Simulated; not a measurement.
Computed results, one entry a study.

### Electron–phonon scattering in TaSiPd in the AlB2 type

The structure is hexagonal, space group P-6m2 (No. 187). The conventional cell has a = 4.257 Å, b = 4.257 Å, c = 2.924 Å, α = 90.00°, β = 90.00°, γ = 120.00°. Nearest to Ta lie 6 Pd at 2.86 Å and 6 Si at 2.86 Å and 2 Ta at 2.92 Å. Nearest to Si lie 3 Pd at 2.46 Å and 6 Ta at 2.86 Å. Pd has 3 Si at 2.46 Å and 6 Ta at 2.86 Å nearest. Farther neighbours are not listed.

* method: DFT PBE, scalar-relativistic, plane waves, PAW; PAW set soft_1
* program: unnamed code
* settings of one run: cutoff 420 eV, 9×9×9 k-mesh, Methfessel-Paxton occupations, smearing width 0.2 eV, 12×12×16 scattering mesh, 3×3×3 q-mesh, PAW set soft 1
* cost: 9 runs, 20 min in all on 4 threads of Intel Xeon Platinum 8259CL at 2.50GHz (Skylake/Cascade Lake), shared host (the runs of this entry)
* notes: The structure was built from a prototype and need not be the compound’s stable phase. The resistivity is not converged: the component that moves most changes by 42 % between the two finest meshes at 300 K. No spin–orbit coupling, which matters for Ta. The structure is a hand-built model. At 800 K the mean free path from ρℓ/ρ falls to about 0.85 nm in the direction where it is shortest, a few atomic spacings, where real metals begin to saturate below the Boltzmann values. In the run quoted no mode is imaginary at the wavevectors of the 3×3×3 mesh; wavevectors off that mesh are interpolated. Only scattering by harmonic phonons counts; impurities, grain boundaries and thermal expansion are left out. The structure was built by hand as an ordered model, and its stability against other phases was not tested.
* run: PBE, q 3×3×3, k 9×9×9, scattering 12×12×16
* coupling constant λ: 0.761
* log mean phonon energy ħω_log: 13.4 meV
* states at the Fermi level: 0.989 states/eV/spin/cell
* resistivity at 300 K: 54.9, 54.9, 60.5 μΩ cm (xx, yy, zz)
* Drude plasma energy: 3.98, 3.98, 3.91 eV (xx, yy, zz)
* resistivity times mean free path: 12.8, 12.8, 12.3 × 10⁻¹⁶ Ω m² (xx, yy, zz)
* Hall coefficient at 300 K: -26, -26, -13 (field along x, y, z) × 10⁻¹¹ m³/C
* change between its two finest scattering meshes: λ 5 %, resistivity at 300 K 42 %
* time of that run: 12 min

On the last rung that gave a resistivity at the base settings (q 3×3×3, k 9×9×9, scattering 12×12×16), TaSiPd in the AlB2 type has λ = 0.76 and a phonon-limited resistivity of 56.8 μΩ cm at 300 K.

[Hosts, paths, dates, database ids (printed as entryN), source tags and the programs' standing remarks are cut or masked in the printed files.]
